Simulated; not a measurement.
Entries from a set of simulations; values are calculated unless marked as measured.

```json
{"subject": "Phonons of ZrZnIn in the AlB2 type", "lattice_ang": [[4.5673, 0.0, 0.0], [-2.2837, 3.9554, 0.0], [0.0, 0.0, 3.302]], "atoms": [["Zr", 0.0, 1.0, 0.0], ["In", 0.3333, 0.6667, 0.5], ["Zn", 0.6667, 0.3333, 0.5]], "method": "DFT PBE, scalar-relativistic, plane waves, PAW; PAW set soft_1", "program": "unnamed code", "settings_of_one_run": "cutoff 420 eV, 6×6×6 k-mesh, Methfessel-Paxton occupations, smearing width 0.2 eV, 3×3×2 q-mesh, PAW set soft 1", "cost": "5 runs, 3.1 min in all on 4 threads of Arm Neoverse V1, shared host (the runs of this entry)", "notes": "The structure was built from a prototype and need not be the compound’s stable phase. The program’s warnings: eigensolver not converged and vibrations at or below zero. The structure is a hand-built model. The structure was built by hand as an ordered model, and its stability against other phases was not tested.", "results": {"phonon_run_of_the_rows_without_a_label_of_their_own": "PBE, q 3×3×2, k 6×6×6", "softest_mode_on_the_q_mesh": "-40.8 cm⁻¹ at q = (0, 0, 0.5)", "highest_frequency_solved_or_plainly_interpolated": "227 cm⁻¹"}}
```

[Logs are printed without paths, hosts, clocks, repeated set-up lines and the standing remarks that a program may print on its own settings, such as how far it seeks lower states.]

[Hosts, paths, dates, database ids (printed as entryN), source tags and the programs' standing remarks are cut or masked in the printed files.]
